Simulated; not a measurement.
# Tl2PdF6 (started from the K2PtCl6 type) (Fm-3m): how robust is the cRPA U?

What does U in Tl2PdF6 (started from the K2PtCl6 type) (Fm-3m) depend on besides the window?

Program: an electronic-structure code. Level of theory: constrained RPA on LDA, plane waves, PAW. Results are calculated unless marked as measured.

The structure was built from a prototype and need not be the compound's stable phase.

### Step 1. Starting point

The structure is cubic, space group Fm-3m (No. 225). The conventional cell has a = 8.258 Å, b = 8.258 Å, c = 8.258 Å, α = 90.00°, β = 90.00°, γ = 90.00°. Tl has 12 F at 2.92 Å nearest. Pd has 6 F at 1.90 Å nearest. Nearest to F lie 1 Pd at 1.90 Å. Farther neighbours and most contacts between anions are not listed.

The structure was relaxed with LDA. The structure type comes from a generator and need not be one that this composition takes. The structure was generated from a model, not taken from a measurement. The runs that relaxed it are not among those shown. The program's search for lower electronic states was switched off, so nothing shows that the state found is the lowest. Spin-orbit coupling is left out unless a step names it. The default PAW set here is soft_2. Its files were made with PBE.

### Step 2. Base: Pd eg, bands c1 to c2, 4×4×4 mesh, medium accuracy

Constrained RPA screens the interaction with every transition except those inside the target bands, which a later many-body model would treat itself.

input.yaml

```yaml
crystal:
  lattice:
    - [4.12877816, 0.0, 4.12877816]
    - [4.12877816, 4.12877816, 0.0]
    - [0.0, 4.12877816, 4.12877816]
  atoms:
    - { symbol: Tl, position: [0.25, 0.25, 0.25] }
    - { symbol: Tl, position: [0.75, 0.75, 0.75] }
    - { symbol: Pd, position: [0.0, 0.0, 0.0] }
    - { symbol: F, position: [0.2300176981, 0.2300176981, 0.7699823019] }
    - { symbol: F, position: [0.7699823019, 0.7699823019, 0.2300176981] }
    - { symbol: F, position: [0.2300176981, 0.7699823019, 0.2300176981] }
    - { symbol: F, position: [0.7699823019, 0.2300176981, 0.7699823019] }
    - { symbol: F, position: [0.7699823019, 0.2300176981, 0.2300176981] }
    - { symbol: F, position: [0.2300176981, 0.7699823019, 0.7699823019] }
kpoints:
  mp_grid: { grid: [8, 8, 8] }
hamiltonian:
  xc: lda
scf:
  occupations: { method: gaussian, width: 0.08 }
  n_extra_bands: 19
  max_iter: 150
  lower_state_search: "off"
output:
  crpa:
    kmesh: [4, 4, 4]
    target_bands: [c1, c2]
    projections: [{ species: Pd, l: d, shell: 4, orbitals: [dz2, dx2-y2] }]
  local_orbitals:
    kmesh: [8, 8, 8]
    orbitals: [{ species: Pd, l: d, shell: 4, orbitals: [dz2, dx2-y2] }]
    window: { bands: [c1, c2] }
    seedname: lo
```

Launch:

```
$ dft run input.yaml --threads 4 --pin off --max-ram 14745MiB --backend cpu --events-out ev --progress --plain --runs-dir out
```

Numbers of over 12 decimals in the logs are rounded to 6 here.

The program printed:

```text
scf.n_extra_bands = 19 over 43 filled bands (N_el = 86.0): the run solves 62 bands
Engine: dft, aarch64-unknown-linux-gnu
Pseudopotentials: kind: paw
Pseudopotential: Tl, paw, valence charge 13, recommended cutoff 420 eV (normal), Tl.paw
Pseudopotential: Pd, paw, valence charge 18, recommended cutoff 420 eV (normal), Pd.paw
Pseudopotential: F, paw, valence charge 7, recommended cutoff 420 eV (normal), F.paw
Functional definition: SPW92
  exchange = slater_x
  correlation = pw_c
Crystal: 9 atoms, lattice volume = 140.765 Å³
Basis set: ecut = 420 eV, 2733 PW (Γ)
Bands: 62, of which v1, the nominal top of the filled ones, is band 43 counted from 1 (42 counted from 0)
Symmetry: 48 space group operations
Space group: Fm-3m (ITA 225), of the structure as read, at distance tolerance 5.2e-5 Å
k-points: 29 of 512
Non-local potential: Tl, projectors of the file, l = 0: 2, l = 1: 2, l = 2: 2, l = 3: 1
Non-local potential: Pd, projectors of the file, l = 0: 2, l = 1: 2, l = 2: 2, l = 3: 1
Non-local potential: F, projectors of the file, l = 0: 2, l = 1: 2, l = 2: 1
PAW form: soft (Blöchl's): semilocal exchange-correlation on the pseudo side does not see the compensation charge
PAW frozen core: Tl, regenerated for the run's functional, and the local potential with it (the file was generated under x = pbe(κ = 0.804, μ = 0.219515), c = pbe(β = 0.066725))
PAW frozen core: Pd, regenerated for the run's functional, and the local potential with it (the file was generated under x = pbe(κ = 0.804, μ = 0.219515), c = pbe(β = 0.066725))
PAW frozen core: F, regenerated for the run's functional, and the local potential with it (the file was generated under x = pbe(κ = 0.804, μ = 0.219515), c = pbe(β = 0.066725))
PAW one-centre angular grid: Tl, 590 points (default); XC on 64 Gauss nodes
PAW one-centre angular grid: Pd, 590 points (default); XC on 64 Gauss nodes
PAW one-centre angular grid: F, 110 points (default); XC on 64 Gauss nodes
Initial density: superposition of atomic densities (neutral atoms: chi_scale 0, normalization atom), corrected by the library's trained network
Initial wavefunctions: pseudopotential atomic-orbital guess
Functional: x = slater, c = lda
SCF iter   1: F=—  HF=-33897.675125 eV  |F-HF|=—  |Δ(HF+E_count)|=         —  Δρ=1.79e-2  dr2=3.45e-1  ethr=1.77e-3  ⟨swp⟩=5.7  Hψ=7089  notcnv=0  defer=180
preconditioner: auto → Resta (q_TF=auto, 2.513 Å⁻¹)  ε∞=3.4  [insulator: Δε(μ)=1.461 eV  Ē_g=17.743 eV  σ=0.080 eV  W_gap=1.00  n_scr=26 (ndim 8)  ℏωp=27.6 eV  f_vac=0.086  D(μ)=0.00/eV (n_scr^D=0)  ε∞_Penn≈3.4]
SCF iter   2: F=—  HF=-33897.569801 eV  |F-HF|=—  |Δ(HF+E_count)|=   1.05e-1  Δρ=4.98e-3  dr2=2.52e-2  ethr=4.01e-4  ⟨swp⟩=2.1  Hψ=2922  notcnv=0  defer=322
[...]
SCF iter   7: F=—  HF=-33897.561500 eV  |F-HF|=—  |Δ(HF+E_count)|=   7.36e-7  Δρ=1.27e-5  dr2=3.12e-7  ethr=8.27e-9  ⟨swp⟩=2.8  Hψ=2764  notcnv=0  defer=322
SCF iter   8: F=-33897.561501 eV  HF=-33897.561501 eV  |F-HF|=4.13e-9  |Δ(HF+E_count)|=   2.77e-7  Δρ=2.71e-6  dr2=8.21e-9  ethr=1.16e-10  ⟨swp⟩=10.3  Hψ=7494  notcnv=0
SCF 1 converged in 8 iterations: F = -33897.561501 eV  dr2 = 8.21e-9
[...]
NSCF: frozen V_eff on 32 k-points
NSCF: frozen V_eff on 8 k-points
[...]
cRPA screening: q 1/64
cRPA screening: q 2/64
cRPA screening: q 10/64 (q-point 3)
cRPA screening: q 14/64 (q-point 6)
cRPA screening: q 20/64 (q-point 7)
cRPA screening: q 44/64 (q-point 8)
cRPA screening: q 56/64 (q-point 11)
cRPA screening: q 59/64 (q-point 28)
SCF converged after 8 iterations
Free energy (F): -33897.561501 eV
Harris-Foulkes:  -33897.561501 eV  (|F-HF|=4.13e-9)
Internal energy: -33897.561501 eV  (E = F + TS)
E sigma→0 (E₀):  -33897.561501 eV
Fermi energy:    5.654618 eV
--- Per-component energies (eV) ---
  E_band       = -645.420351
  E_kinetic    = 2394.310061
  E_local      = -9086.144582  (includes V_loc(G=0)·N_el)
  E_nonlocal   = 1319.921160
  E_hartree    = 3545.422184
  E_xc         = -1090.412998
  E_vxc        = -1098.578618  (∫ρ·V_xc dr)
  E_paw        = -24472.431311  (= ΣΔE_a)
  E_vpaw       = -1265.781831  (= ΣTr[D̂ρ^β])
  E_aug_tail   = 0.012402  (compensation charges beyond the density's cutoff)
  E_ewald      = -6509.315539
  E_core_change = 1.077122  (= ΣΔE_core)
  E_smearing   = -0.000000  (= −TS)
  E_closure    = 0.000000  (closes the sum)
  Σ components = -33897.561501   (vs F -33897.561501, Δ=0.00e0)
--- Band table (eV; the first three rows and the last of 29) ---
  k-point 0: bands = [... 39 lower, 3.1578, 3.6092, 3.6092, 3.6092, 6.8611, 6.8611, 11.6470, 11.6470, ... 15 higher]
  k-point 1: bands = [... 39 lower, 3.0757, 3.6564, 3.6564, 3.8625, 6.8399, 6.8399, 11.4407, 11.6200, ... 15 higher]
  k-point 2: bands = [... 39 lower, 3.4458, 3.7600, 3.7600, 4.2862, 6.7890, 6.7890, 10.9953, 11.5795, ... 15 higher]
  k-point 28: bands = [... 39 lower, 3.5021, 4.0997, 4.8294, 4.8294, 6.4731, 6.7580, 9.5865, 9.9574, ... 15 higher]
--- cRPA (band scheme, projected local orbitals): target bands 44..45 (1-based), 2 Wannier function(s), 4×4×4 mesh, 90 bands' worth read of 95 solved, ecut_chi 136.0 eV, v(q+G=0) probe_charge, pair densities all_electron ---
  bands read: the sum over 90 bands ends inside a degenerate multiplet in 1 slot, whose members it reads at an even weight; the widest, k=0: bands 89 to 91 (counted from 1) at 2/3 each
  χ-basis size per q: N_G = 492..531
  window electrons = 0.0000, filled by tetrahedron_uncorrected; constrained ε̄⁻¹(q = 0, 0) head = 0.306646; min gauge Gram eig = 0.4681
  Kanamori averages over each shell's own Wannier functions (sites counted from 0, functions from 1):
    Site 2, 4D, 2 of 5 d orbitals (Wannier functions 1, 2; wannier90's mr 1, 4):
      screened: U = 4.1721 eV, U' = 3.3959 eV, J = 0.3881 eV
      screened, to within: U = 1.8e-2 eV, U' = 1.8e-2 eV, J = 1.8e-3 eV
      bare: V = 12.2658 eV, V' = 10.7806 eV, J = 0.7426 eV
  Hermiticity witness max|P − P†| over intra, direct and exchange elements: 3.55e-15 eV (screened), 1.78e-15 eV (bare)
  Reality witness max|Im| over intra, direct and exchange elements: 3.20e-20 eV (screened), 1.07e-19 eV (bare)
```

The job ended after 71 s (4 threads of Arm Neoverse V2, shared host; peak memory 1.2 GiB).

Numbers from this step:

```yaml
u: 4.172 eV
u_prime_inter_orbital: 3.396 eV
j: 0.3881 eV
bare_v: 12.27 eV
bare_j: 0.7426 eV
stated_bound_on_u: 0.01717 eV
u_over_bare_v: 0.3401
electrons_in_the_window: 0
head_of_the_constrained_inverse_dielectric_matrix: 0.3066
least_eigenvalue_of_the_projection_s_overlap: 0.4681
target_functions: 2
bands_in_the_sums: 90
r_m_s_miss_of_the_model_bands: 6.24e-5 eV
width_of_the_target_bands: 0.5535 eV
weight_of_the_projected_orbitals_in_the_window: 0.4775
```

On the Pd eg shell, screening brings the on-site interaction from 12.3 eV down to U = 4.17 eV.

### Step 3. Changed: 2×2×2 mesh

Changes to input.yaml since step 2:

```diff
@@ -26,9 +26,4 @@
   crpa:
-    kmesh: [4, 4, 4]
+    kmesh: [2, 2, 2]
     target_bands: [c1, c2]
     projections: [{ species: Pd, l: d, shell: 4, orbitals: [dz2, dx2-y2] }]
-  local_orbitals:
-    kmesh: [8, 8, 8]
-    orbitals: [{ species: Pd, l: d, shell: 4, orbitals: [dz2, dx2-y2] }]
-    window: { bands: [c1, c2] }
-    seedname: lo
```

The program printed:

```text
[...]
Crystal: 9 atoms, lattice volume = 140.765 Å³
Basis set: ecut = 420 eV, 2733 PW (Γ)
Bands: 62, of which v1, the nominal top of the filled ones, is band 43 counted from 1 (42 counted from 0)
Symmetry: 48 space group operations
[...]
k-points: 29 of 512
[...]
SCF iter   1: F=—  HF=-33897.675125 eV  |F-HF|=—  |Δ(HF+E_count)|=         —  Δρ=1.79e-2  dr2=3.45e-1  ethr=1.77e-3  ⟨swp⟩=5.7  Hψ=7089  notcnv=0  defer=180
[...]
SCF iter   8: F=-33897.561501 eV  HF=-33897.561501 eV  |F-HF|=4.13e-9  |Δ(HF+E_count)|=   2.77e-7  Δρ=2.71e-6  dr2=8.21e-9  ethr=1.16e-10  ⟨swp⟩=10.3  Hψ=7494  notcnv=0
SCF 1 converged in 8 iterations: F = -33897.561501 eV  dr2 = 8.21e-9
[...]
NSCF: frozen V_eff on 3 k-points
[...]
cRPA screening: q 1/8
cRPA screening: q 2/8
cRPA screening: q 6/8 (q-point 4)
SCF converged after 8 iterations
Free energy (F): -33897.561501 eV
[...]
Internal energy: -33897.561501 eV  (E = F + TS)
E sigma→0 (E₀):  -33897.561501 eV
Fermi energy:    5.654618 eV
[...]
--- Band table (eV; the first three rows and the last of 29) ---
  k-point 0: bands = [... 39 lower, 3.1578, 3.6092, 3.6092, 3.6092, 6.8611, 6.8611, 11.6470, 11.6470, ... 15 higher]
  k-point 1: bands = [... 39 lower, 3.0757, 3.6564, 3.6564, 3.8625, 6.8399, 6.8399, 11.4407, 11.6200, ... 15 higher]
  k-point 2: bands = [... 39 lower, 3.4458, 3.7600, 3.7600, 4.2862, 6.7890, 6.7890, 10.9953, 11.5795, ... 15 higher]
  k-point 28: bands = [... 39 lower, 3.5021, 4.0997, 4.8294, 4.8294, 6.4731, 6.7580, 9.5865, 9.9574, ... 15 higher]
[...]
χ-basis size per q: N_G = 492..531
[...]
Site 2, 4D, 2 of 5 d orbitals (Wannier functions 1, 2; wannier90's mr 1, 4):
      screened: U = 4.1099 eV, U' = 3.3331 eV, J = 0.3884 eV
      screened, to within: U = 1.8e-2 eV, U' = 1.8e-2 eV, J = 1.7e-3 eV
      bare: V = 12.3680 eV, V' = 10.8885 eV, J = 0.7397 eV
[...]
```

The job ended after 13 s (4 threads; peak memory 0.9 GiB).

This step gave:

```yaml
u: 4.110 eV
u_prime_inter_orbital: 3.333 eV
j: 0.3884 eV
bare_v: 12.37 eV
bare_j: 0.7397 eV
stated_bound_on_u: 0.01738 eV
u_over_bare_v: 0.3323
electrons_in_the_window: 0
head_of_the_constrained_inverse_dielectric_matrix: 0.2795
least_eigenvalue_of_the_projection_s_overlap: 0.4681
target_functions: 2
bands_in_the_sums: 90
width_of_the_target_bands: 0.5535 eV
weight_of_the_projected_orbitals_in_the_window: 0.4775
```

On the Pd eg shell, screening brings the on-site interaction from 12.4 eV down to U = 4.11 eV.

### Step 4. Changed: accuracy low

Changes to input.yaml since step 3:

```diff
@@ -26,4 +26,5 @@
   crpa:
-    kmesh: [2, 2, 2]
+    kmesh: [4, 4, 4]
     target_bands: [c1, c2]
     projections: [{ species: Pd, l: d, shell: 4, orbitals: [dz2, dx2-y2] }]
+    accuracy: low
```

The program printed:

```text
[...]
Crystal: 9 atoms, lattice volume = 140.765 Å³
Basis set: ecut = 420 eV, 2733 PW (Γ)
Bands: 62, of which v1, the nominal top of the filled ones, is band 43 counted from 1 (42 counted from 0)
Symmetry: 48 space group operations
[...]
k-points: 29 of 512
[...]
k-point 28: bands = [... 39 lower, 3.5021, 4.0997, 4.8294, 4.8294, 6.4731, 6.7580, 9.5865, 9.9574, ... 15 higher]
[...]
χ-basis size per q: N_G = 492..531
[...]
Site 2, 4D, 2 of 5 d orbitals (Wannier functions 1, 2; wannier90's mr 1, 4):
      screened: U = 4.1332 eV, U' = 3.3656 eV, J = 0.3838 eV
      screened, to within: U = 1.8e-1 eV, U' = 1.8e-1 eV, J = 1.7e-2 eV
      bare: V = 12.2658 eV, V' = 10.7806 eV, J = 0.7426 eV
[...]
[key lines of the parts left out:]
SCF converged after 8 iterations
Free energy (F): -33897.561501 eV
Fermi energy:    5.654618 eV
```

Wall time 43 s (4 threads); peak memory 1 GiB; 2.7 min of CPU time.

Numbers from this step:

```
U                                                 : 4.133 eV
U prime (inter-orbital)                           : 3.366 eV
J                                                 : 0.3838 eV
bare V                                            : 12.27 eV
bare J                                            : 0.7426 eV
stated bound on U                                 : 0.1739 eV
U over bare V                                     : 0.3370
electrons in the window                           : 0
head of the constrained inverse dielectric matrix : 0.3067
least eigenvalue of the projection's overlap      : 0.4681
target functions                                  : 2
bands in the sums                                 : 90
width of the target bands                         : 0.5535 eV
weight of the projected orbitals in the window    : 0.4775
```

On the Pd eg shell, screening brings the on-site interaction from 12.3 eV down to U = 4.13 eV.

### Step 5. Changed: sums over states

Changes to input.yaml since step 4:

```diff
@@ -29,2 +29,4 @@
     projections: [{ species: Pd, l: d, shell: 4, orbitals: [dz2, dx2-y2] }]
-    accuracy: low
+    accuracy: sum_over_states
+    n_empty_bands: 43
+    ecut_chi: 136
```

The program printed:

```text
[...]
Crystal: 9 atoms, lattice volume = 140.765 Å³
Basis set: ecut = 420 eV, 2733 PW (Γ)
Bands: 62, of which v1, the nominal top of the filled ones, is band 43 counted from 1 (42 counted from 0)
Symmetry: 48 space group operations
[...]
k-points: 29 of 512
[...]
χ-basis size per q: N_G = 492..531
[...]
U and J over all bands: no bound (output.crpa.accuracy: sum_over_states); those below are of the sums over the bands read on the sphere of ecut_chi, with what the atoms add
[...]
Site 2, 4D, 2 of 5 d orbitals (Wannier functions 1, 2; wannier90's mr 1, 4):
      screened: U = 4.4286 eV, U' = 3.5311 eV, J = 0.4487 eV
      bare: V = 12.2658 eV, V' = 10.7806 eV, J = 0.7426 eV
[...]
[key lines of the parts left out:]
SCF converged after 8 iterations
Free energy (F): -33897.561501 eV
Fermi energy:    5.654618 eV
```

It took 20 s on 4 threads; peak memory 0.79 GiB; 75 s of CPU time.

This variant gives U = 4.43 eV against 4.17 eV. It is a finite sum over empty states with no bound on its error and stays out of the table below.

(Continued in part 2 of 2.)

[Paths, hosts, dates, memory and timing lines, banners, echoed tables and standing remarks are left out of the program output.]

[Logs are printed without paths, hosts, clocks, repeated set-up lines and the standing remarks that a program may print on its own settings, such as how far it seeks lower states.]

[Runs of the session that timed out or met a known fault of the program may be left out.]

[Hosts, paths, dates, database ids (printed as entryN), source tags and the programs' standing remarks are cut or masked in the printed files.]
